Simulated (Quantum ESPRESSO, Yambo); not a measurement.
Related calculations, starting from GaN (honeycomb monolayer).

The cell holds 2 atoms: 1 Ga and 1 N. Cell: a = 3.214 Å, b = 3.214 Å, c = 14.000 Å, α = 90.0°, β = 90.0°, γ = 120.0°. Vacuum lies along c.

```xyz
2
Lattice="3.2137 0.0000 0.0000 -1.6069 2.7832 0.0000 0.0000 0.0000 14.0000" Properties=species:S:1:pos:R:3
Ga    0.0000    1.8555    7.0006
N     1.6069    0.9277    6.9994
```

The structure was relaxed with PBE. The runs that relaxed it are not among those shown.

Binding of the lowest exciton below the direct gap on several meshes, with spin-orbit coupling. Program: Yambo 5.3.0.

| run | 100 / in-plane k points | binding (eV) |
| --- | --- | --- |
| 21×21×1 | 0.2268 | 1.220 |
| 18×18×1 | 0.3086 | 1.222 |
| 15×15×1 | 0.4444 | 1.227 |
| 9×9×1 | 1.235 | 1.411 |
| 6×6×1 | 2.778 | 1.715 |

Q: Fit the values against 100 / in-plane k points by a straight line and predict the withheld run, 12×12×1 (100 / in-plane k points = 0.6944). How good is the prediction?

Least squares: the means are x = 0.9984 and y = 1.359 eV; Σ(x − x̄)(y − ȳ) = 0.921 and Σ(x − x̄)² = 4.6, so the slope is 0.2002.

binding: 1.159 +0.2002 x eV, with an r.m.s. residual of 0.012 eV. It predicts 1.298 eV; the run gave 1.272 eV, a miss of −0.026 eV, 5 % of the range of the series. The prediction is good.

With all rows in place the slope between neighbours lies between +0.02315 and +0.2569, so the series is no line and its intercept is not to be trusted; the two rows nearest to it give 1.215 eV.

Limits: not at the basis limit.

Measured cost of this study's runs, whether or not they are used above (PBE, spin-orbit, GaN, 2 atoms, cutoff 104 Ry):

| program | run | k-mesh | bands | hardware | wall time |
| --- | --- | --- | --- | --- | --- |
| Quantum ESPRESSO's pw.x | SCF | 12×12×1 | – | 8 MPI ranks of Arm Neoverse V1, shared host | 94 s |
| Quantum ESPRESSO's pw.x | states at fixed density | 6×6×1 | 54 | 8 MPI ranks of Arm Neoverse V1, shared host | 22 s |
| Quantum ESPRESSO's pw.x | states at fixed density | 9×9×1 | 54 | 8 MPI ranks of Arm Neoverse V1, shared host | 23 s |
| Quantum ESPRESSO's pw.x | states at fixed density | 12×12×1 | 54 | 8 MPI ranks of Arm Neoverse V1, shared host | 41 s |
| Quantum ESPRESSO's pw.x | states at fixed density | 15×15×1 | 54 | 8 MPI ranks of Arm Neoverse V1, shared host | 48 s |
| Quantum ESPRESSO's pw.x | states at fixed density | 18×18×1 | 54 | 8 MPI ranks of Arm Neoverse V1, shared host | 84 s |
| Quantum ESPRESSO's pw.x | states at fixed density | 21×21×1 | 54 | 8 MPI ranks of Arm Neoverse V1, shared host | 93 s |

Each time is that of one step. Some steps read the files of earlier runs, which need not all be listed here.

[Paths, hosts, dates, memory and timing lines, banners, echoed tables and standing remarks are left out of the program output.]

[Logs are printed without paths, hosts, clocks, repeated set-up lines and the standing remarks that a program may print on its own settings, such as how far it seeks lower states.]

[Runs of the session that timed out or met a known fault of the program may be left out.]

[Hosts, paths, dates, database ids (printed as entryN), source tags and the programs' standing remarks are cut or masked in the printed files.]

[This study's Quantum ESPRESSO runs used version 7.5.]
